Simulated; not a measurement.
# Work function of Na(111): what the settings cost and change, part 2 of 2

Aim: the work function of Na(111) against thickness and vacuum, with the cost.

Plane-wave DFT, PBE, built-in PAW.

So far, work function, upper face (eV): step 2 (slab, setting 1 layer) 2.85; step 4 (slab, 3 atoms) 2.52; step 5 (slab, 4 atoms) 2.74; step 6 (slab, 5 atoms) 2.61; step 7 (slab, 6 atoms) 2.58.

### Step 8. Slab, 8 atoms

System of this step: Na(111). The cell holds 8 atoms: 8 Na. Cell: a = 5.982 Å, b = 5.982 Å, c = 26.548 Å, α = 90.0°, β = 90.0°, γ = 60.0°. Vacuum lies along c.

input.yaml reads:

```yaml
crystal:
  lattice:
    - [5.9821233688, 0.0, 0.0]
    - [2.9910616844, 5.180670806, 0.0]
    - [0.0, 0.0, 26.5476707354]
  atoms:
    - { symbol: Na, position: [0.6666666667, 0.6666666667, 0.3390127929] }
    - { symbol: Na, position: [0.0, 0.0, 0.3850091378] }
    - { symbol: Na, position: [0.3333333333, 0.3333333333, 0.4310054827] }
    - { symbol: Na, position: [0.6666666667, 0.6666666667, 0.4770018276] }
    - { symbol: Na, position: [0.0, 0.0, 0.5229981724] }
    - { symbol: Na, position: [0.3333333333, 0.3333333333, 0.5689945173] }
    - { symbol: Na, position: [0.6666666667, 0.6666666667, 0.6149908622] }
    - { symbol: Na, position: [0.0, 0.0, 0.6609872071] }
kpoints:
  mp_grid: { grid: [8, 8, 1] }
hamiltonian:
  xc: pbe
scf:
  occupations: { method: fermi_dirac, width: 0.1 }
  convergence: { dr2_threshold: 1.0e-09 }
efield:
  axis: 3
  dipole_correction: true
  ramp_position: 0.97
  ramp_width: 0.06
output:
  write_potential: true
  write_density: true
  volumetric_format: npy
```

Command:

```
$ dft run input.yaml --threads 2 --pin off --max-ram 3072MiB --backend cpu --events-out ev --progress --plain --runs-dir out
```

Numbers of over 12 decimals in the logs are rounded to 6 here.

Log:

```text
[...]
Crystal: 8 atoms, lattice volume = 822.750 Å³
Basis set: ecut = 420 eV, 16001 PW (Γ)
Bands: 44, of which v1, the nominal top of the filled ones, is band 36 counted from 1 (35 counted from 0)
Symmetry: 6 space group operations
k-points: 10 of 64 (time reversal used)
[...]
k-point 1: bands = [... 32 lower, -3.8461, -3.0558, -1.9087, -0.6789, 0.2827, 0.4657, 0.7429, 1.0292, ... 4 higher]
  k-point 2: bands = [... 32 lower, -3.5774, -2.7911, -1.6516, -0.7884, -0.4235, -0.0233, 0.3409, 0.6765, ... 4 higher]
  k-point 9: bands = [... 32 lower, -2.2865, -2.2231, -1.5947, -1.5362, -1.4055, -0.7638, -0.3974, -0.2759, ... 4 higher]
[key lines of the parts left out:]
SCF converged after 8 iterations
Free energy (F): -11890.428181 eV
Fermi energy:    -0.949224 eV
Dipole field:    D = 0.000000 V/Å  (p = 0.000000 e·Å, saw-weighted, corrected)
Work function:   Φ+ = 2.5593 eV   Φ− = 2.5593 eV
```

It took 46 s on 2 threads of Arm Neoverse N1, shared host; peak memory 0.93 GiB.

The work function is 2.559 eV, -0.026 eV from the run “6 layers”, at 1.5 times its CPU time.

### Step 9. Slab, 10 atoms

System of this step: Na(111). The cell holds 10 atoms: 10 Na. Cell: a = 5.982 Å, b = 5.982 Å, c = 28.990 Å, α = 90.0°, β = 90.0°, γ = 60.0°. Vacuum lies along c.

input.yaml, the sections that differ from step 8:

```yaml
crystal:
  lattice:
    - [5.9821233688, 0.0, 0.0]
    - [2.9910616844, 5.180670806, 0.0]
    - [0.0, 0.0, 28.989862374]
  atoms:
    - { symbol: Na, position: [0.0, 0.0, 0.3104533538] }
    - { symbol: Na, position: [0.3333333333, 0.3333333333, 0.3525748307] }
    - { symbol: Na, position: [0.6666666667, 0.6666666667, 0.3946963077] }
    - { symbol: Na, position: [0.0, 0.0, 0.4368177846] }
    - { symbol: Na, position: [0.3333333333, 0.3333333333, 0.4789392615] }
    - { symbol: Na, position: [0.6666666667, 0.6666666667, 0.5210607385] }
    - { symbol: Na, position: [0.0, 0.0, 0.5631822154] }
    - { symbol: Na, position: [0.3333333333, 0.3333333333, 0.6053036923] }
    - { symbol: Na, position: [0.6666666667, 0.6666666667, 0.6474251693] }
    - { symbol: Na, position: [0.0, 0.0, 0.6895466462] }
# kpoints, hamiltonian, scf, efield, output: as in step 8
```

Log:

```text
[...]
Crystal: 10 atoms, lattice volume = 898.437 Å³
Basis set: ecut = 420 eV, 17461 PW (Γ)
Bands: 55, of which v1, the nominal top of the filled ones, is band 45 counted from 1 (44 counted from 0)
Symmetry: 6 space group operations
k-points: 10 of 64 (time reversal used)
[...]
k-point 1: bands = [... 41 lower, -3.1848, -2.3178, -1.2744, -0.2045, 0.3898, 0.7924, 0.8510, 0.9289, ... 6 higher]
  k-point 2: bands = [... 41 lower, -2.9184, -2.0562, -1.0207, -0.6849, -0.1420, 0.0473, 0.4485, 0.6689, ... 6 higher]
  k-point 9: bands = [... 41 lower, -2.1387, -1.6593, -1.5630, -1.4484, -0.9254, -0.8507, -0.6260, -0.0353, ... 6 higher]
[key lines of the parts left out:]
SCF converged after 8 iterations
Free energy (F): -14863.258885 eV
Fermi energy:    -0.780449 eV
Dipole field:    D = 0.000000 V/Å  (p = 0.000000 e·Å, saw-weighted, corrected)
Work function:   Φ+ = 2.6427 eV   Φ− = 2.6427 eV
```

Run time: 58 s. Hardware: 2 threads; peak memory 1.1 GiB.

The work function is 2.643 eV, +0.083 eV from the run “8 layers”, at 1.5 times its CPU time.

### Step 10. Slab, 13 atoms

System of this step: Na(111). The cell holds 13 atoms: 13 Na. Cell: a = 5.982 Å, b = 5.982 Å, c = 32.653 Å, α = 90.0°, β = 90.0°, γ = 60.0°. Vacuum lies along c.

input.yaml, the sections that differ from step 9:

```yaml
crystal:
  lattice:
    - [5.9821233688, 0.0, 0.0]
    - [2.9910616844, 5.180670806, 0.0]
    - [0.0, 0.0, 32.653149832]
  atoms:
    - { symbol: Na, position: [0.0, 0.0, 0.2756242521] }
    - { symbol: Na, position: [0.3333333333, 0.3333333333, 0.3130202101] }
    - { symbol: Na, position: [0.6666666667, 0.6666666667, 0.350416168] }
    - { symbol: Na, position: [0.0, 0.0, 0.387812126] }
    - { symbol: Na, position: [0.3333333333, 0.3333333333, 0.425208084] }
    - { symbol: Na, position: [0.6666666667, 0.6666666667, 0.462604042] }
    - { symbol: Na, position: [0.0, 0.0, 0.5] }
    - { symbol: Na, position: [0.3333333333, 0.3333333333, 0.537395958] }
    - { symbol: Na, position: [0.6666666667, 0.6666666667, 0.574791916] }
    - { symbol: Na, position: [0.0, 0.0, 0.612187874] }
    - { symbol: Na, position: [0.3333333333, 0.3333333333, 0.649583832] }
    - { symbol: Na, position: [0.6666666667, 0.6666666667, 0.6869797899] }
    - { symbol: Na, position: [0.0, 0.0, 0.7243757479] }
# kpoints, hamiltonian, scf, efield, output: as in step 9
```

Log:

```text
[...]
Crystal: 13 atoms, lattice volume = 1011.967 Å³
Basis set: ecut = 420 eV, 19657 PW (Γ)
Bands: 72, of which v1, the nominal top of the filled ones, is band 59 counted from 1 (58 counted from 0)
Symmetry: 6 space group operations
k-points: 10 of 64 (time reversal used)
[...]
k-point 1: bands = [... 55 lower, -1.8356, -0.9687, -0.0664, 0.6082, 0.8088, 0.9496, 1.0713, 1.4007, ... 9 higher]
  k-point 2: bands = [... 55 lower, -1.5750, -0.7154, -0.4670, -0.1244, 0.1872, 0.4305, 0.6687, 0.9984, ... 9 higher]
  k-point 9: bands = [... 55 lower, -1.5570, -1.2439, -1.0772, -0.9850, -0.8723, -0.3550, -0.3507, -0.1564, ... 9 higher]
[key lines of the parts left out:]
SCF converged after 8 iterations
Free energy (F): -19322.539127 eV
Fermi energy:    -0.498401 eV
Dipole field:    D = -0.000000 V/Å  (p = -0.000001 e·Å, saw-weighted, corrected)
Work function:   Φ+ = 2.6247 eV   Φ− = 2.6247 eV
```

The job ended after 96 s (2 threads; peak memory 1.5 GiB).

The work function is 2.625 eV, -0.018 eV from the run “10 layers”, at 1.6 times its CPU time.

### Step 11. Slab, 11 atoms

System of this step: Na(111). The cell holds 11 atoms: 11 Na. Its edges and angles: a = 5.982 Å, b = 5.982 Å, c = 22.211 Å, α = 90.0°, β = 90.0°, γ = 60.0°. Vacuum lies along c.

input.yaml, the sections that differ from step 10:

```yaml
crystal:
  lattice:
    - [5.9821233688, 0.0, 0.0]
    - [2.9910616844, 5.180670806, 0.0]
    - [0.0, 0.0, 22.2109581934]
  atoms:
    - { symbol: Na, position: [0.6666666667, 0.6666666667, 0.2251141061] }
    - { symbol: Na, position: [0.0, 0.0, 0.2800912849] }
    - { symbol: Na, position: [0.3333333333, 0.3333333333, 0.3350684637] }
    - { symbol: Na, position: [0.6666666667, 0.6666666667, 0.3900456425] }
    - { symbol: Na, position: [0.0, 0.0, 0.4450228212] }
    - { symbol: Na, position: [0.3333333333, 0.3333333333, 0.5] }
    - { symbol: Na, position: [0.6666666667, 0.6666666667, 0.5549771788] }
    - { symbol: Na, position: [0.0, 0.0, 0.6099543575] }
    - { symbol: Na, position: [0.3333333333, 0.3333333333, 0.6649315363] }
    - { symbol: Na, position: [0.6666666667, 0.6666666667, 0.7199087151] }
    - { symbol: Na, position: [0.0, 0.0, 0.7748858939] }
# kpoints, hamiltonian, scf, efield, output: as in step 10
```

Log:

```text
[...]
Crystal: 11 atoms, lattice volume = 688.349 Å³
Basis set: ecut = 420 eV, 13395 PW (Γ)
Bands: 61, of which v1, the nominal top of the filled ones, is band 50 counted from 1 (49 counted from 0)
Symmetry: 6 space group operations
k-points: 10 of 64 (time reversal used)
[...]
k-point 1: bands = [... 46 lower, -1.7176, -0.7766, 0.2095, 1.1880, 1.2693, 1.6369, 1.6515, 1.9238, ... 7 higher]
  k-point 2: bands = [... 46 lower, -1.4547, -0.5198, 0.1132, 0.4515, 0.5890, 1.2490, 1.2866, 1.5080, ... 7 higher]
  k-point 9: bands = [... 46 lower, -0.9372, -0.8399, -0.6593, -0.2522, -0.1661, -0.0757, 0.5473, 0.7666, ... 7 higher]
[key lines of the parts left out:]
SCF converged after 9 iterations
Free energy (F): -16349.684128 eV
Fermi energy:    0.044709 eV
Dipole field:    D = 0.000001 V/Å  (p = 0.000002 e·Å, saw-weighted, corrected)
Work function:   Φ+ = 2.5676 eV (in doubt: plateau slope 3.2e-2 eV/Å)   Φ− = 2.5697 eV (in doubt: plateau slope 2.4e-2 eV/Å)
```

Wall time 52 s (2 threads); peak memory 0.96 GiB; 89 s of CPU time.

The work function is 2.568 eV. The program marks this work function as in doubt.

### Step 12. Run, 11 atoms

The cell differs from the one that the last finished run ended in (c 22.211 → 26.211 Å).

input.yaml, the sections that differ from step 11:

```yaml
crystal:
  lattice:
    - [5.9821233688, 0.0, 0.0]
    - [2.9910616844, 5.180670806, 0.0]
    - [0.0, 0.0, 26.2109581934]
  atoms:
    - { symbol: Na, position: [0.6666666667, 0.6666666667, 0.2670638726] }
    - { symbol: Na, position: [0.0, 0.0, 0.3136510981] }
    - { symbol: Na, position: [0.3333333333, 0.3333333333, 0.3602383236] }
    - { symbol: Na, position: [0.6666666667, 0.6666666667, 0.406825549] }
    - { symbol: Na, position: [0.0, 0.0, 0.4534127745] }
    - { symbol: Na, position: [0.3333333333, 0.3333333333, 0.5] }
    - { symbol: Na, position: [0.6666666667, 0.6666666667, 0.5465872255] }
    - { symbol: Na, position: [0.0, 0.0, 0.593174451] }
    - { symbol: Na, position: [0.3333333333, 0.3333333333, 0.6397616764] }
    - { symbol: Na, position: [0.6666666667, 0.6666666667, 0.6863489019] }
    - { symbol: Na, position: [0.0, 0.0, 0.7329361274] }
# kpoints, hamiltonian, scf, efield, output: as in step 11
```

Log:

```text
[...]
Crystal: 11 atoms, lattice volume = 812.315 Å³
Basis set: ecut = 420 eV, 15783 PW (Γ)
Bands: 61, of which v1, the nominal top of the filled ones, is band 50 counted from 1 (49 counted from 0)
Symmetry: 6 space group operations
k-points: 10 of 64 (time reversal used)
[...]
k-point 1: bands = [... 46 lower, -2.1189, -1.1811, -0.1770, 0.7839, 0.8140, 1.2359, 1.2497, 1.6077, ... 7 higher]
  k-point 2: bands = [... 46 lower, -1.8559, -0.9242, -0.2887, 0.0629, 0.1892, 0.8472, 0.8840, 1.0557, ... 7 higher]
  k-point 9: bands = [... 46 lower, -1.3391, -1.2418, -1.0612, -0.6536, -0.5679, -0.4770, 0.1456, 0.3621, ... 7 higher]
[key lines of the parts left out:]
SCF converged after 8 iterations
Free energy (F): -16349.685587 eV
Fermi energy:    -0.356451 eV
Dipole field:    D = 0.000000 V/Å  (p = 0.000002 e·Å, saw-weighted, corrected)
Work function:   Φ+ = 2.5811 eV   Φ− = 2.5812 eV
```

The job ended after 60 s (2 threads; peak memory 1.1 GiB; 100 s of CPU time).

The work function is 2.581 eV, +0.014 eV from the run “11 layer, 10 Å of vacuum”, at 1.1 times its CPU time.

### Step 13. Slab, 11 atoms (run 2)

The cell differs from the one that the last finished run ended in (c 26.211 → 38.211 Å).

input.yaml, the sections that differ from step 12:

```yaml
crystal:
  lattice:
    - [5.9821233688, 0.0, 0.0]
    - [2.9910616844, 5.180670806, 0.0]
    - [0.0, 0.0, 38.2109581934]
  atoms:
    - { symbol: Na, position: [0.6666666667, 0.6666666667, 0.3402165403] }
    - { symbol: Na, position: [0.0, 0.0, 0.3721732323] }
    - { symbol: Na, position: [0.3333333333, 0.3333333333, 0.4041299242] }
    - { symbol: Na, position: [0.6666666667, 0.6666666667, 0.4360866161] }
    - { symbol: Na, position: [0.0, 0.0, 0.4680433081] }
    - { symbol: Na, position: [0.3333333333, 0.3333333333, 0.5] }
    - { symbol: Na, position: [0.6666666667, 0.6666666667, 0.5319566919] }
    - { symbol: Na, position: [0.0, 0.0, 0.5639133839] }
    - { symbol: Na, position: [0.3333333333, 0.3333333333, 0.5958700758] }
    - { symbol: Na, position: [0.6666666667, 0.6666666667, 0.6278267677] }
    - { symbol: Na, position: [0.0, 0.0, 0.6597834597] }
# kpoints, hamiltonian, scf, efield, output: as in step 12
```

Log:

```text
[...]
Crystal: 11 atoms, lattice volume = 1184.212 Å³
Basis set: ecut = 420 eV, 23047 PW (Γ)
Bands: 61, of which v1, the nominal top of the filled ones, is band 50 counted from 1 (49 counted from 0)
Symmetry: 6 space group operations
k-points: 10 of 64 (time reversal used)
[...]
k-point 1: bands = [... 46 lower, -2.8178, -1.8800, -0.8751, 0.0841, 0.1092, 0.5371, 0.5508, 0.9478, ... 7 higher]
  k-point 2: bands = [... 46 lower, -2.5548, -1.6232, -0.9876, -0.6354, -0.5096, 0.1483, 0.1849, 0.3507, ... 7 higher]
  k-point 9: bands = [... 46 lower, -2.0380, -1.9407, -1.7601, -1.3525, -1.2668, -1.1759, -0.5533, -0.3368, ... 7 higher]
[key lines of the parts left out:]
SCF converged after 8 iterations
Free energy (F): -16349.685650 eV
Fermi energy:    -1.055304 eV
Dipole field:    D = -0.000000 V/Å  (p = -0.000001 e·Å, saw-weighted, corrected)
Work function:   Φ+ = 2.5817 eV   Φ− = 2.5817 eV
```

Run time: 82 s. Hardware: 2 threads; peak memory 1.5 GiB.

The work function is 2.582 eV, +0.001 eV from the run “11 layer, 14 Å of vacuum”, at 1.5 times its CPU time.

### Step 14. Side by side

Times are for 2 threads of Arm Neoverse N1, shared host. The series side by side:

| no. | setting | work function, upper face (eV) | time | memory (GiB) |
| --- | --- | --- | --- | --- |
| 1 | 1 layer | 2.848 | 9.8 s | 0.48 |
| 2 | 3 layers | 2.522 | 22 s | 0.56 |
| 3 | 4 layers | 2.741 | 22 s | 0.61 |
| 4 | 5 layers | 2.612 | 26 s | 0.68 |
| 5 | 6 layers | 2.585 | 31 s | 0.78 |
| 6 | 8 layers | 2.559 | 46 s | 0.93 |
| 7 | 10 layers | 2.643 | 58 s | 1.1 |
| 8 | 13 layers | 2.625 | 96 s | 1.5 |
| 9 | 11 layer, 10 Å of vacuum | 2.568 | 52 s | 0.96 |
| 10 | 11 layer, 14 Å of vacuum | 2.581 | 60 s | 1.1 |
| 11 | 11 layer, 26 Å of vacuum | 2.582 | 82 s | 1.5 |

### Step 15. What came out

- work function, 1 layer: 2.848 eV
- work function, 3 layers: 2.522 eV
- work function, 6 layers: 2.585 eV
- work function, 13 layers: 2.625 eV

The thickest slab gives 2.62 eV, and the settings tried spread the value from 2.52 to 2.85 eV. At 18 Å of vacuum, the slabs from 10 layers on stay within 0.02 eV of the thickest. Going from 10 to 26 Å of vacuum moves it by 0.014 eV. The program marks the value as in doubt in “11 layer, 10 Å of vacuum”. The ladder's slabs use the tabulated experimental lattice constant (two decimals; a low-temperature value for the alkali metals). In 1 run of the series (11 layer, 10 Å of vacuum) the program warns that electrons reach the sawtooth's ramp, which makes dipole and work function less sure.

[Logs are printed without paths, hosts, clocks, repeated set-up lines and the standing remarks that a program may print on its own settings, such as how far it seeks lower states.]

[Hosts, paths, dates, database ids (printed as entryN), source tags and the programs' standing remarks are cut or masked in the printed files.]

[Maps of the electrostatic potential energy from the program leave out the sawtooth potential of an applied field or a dipole correction, so their vacuum need not be flat; planar profiles and work functions include it.]
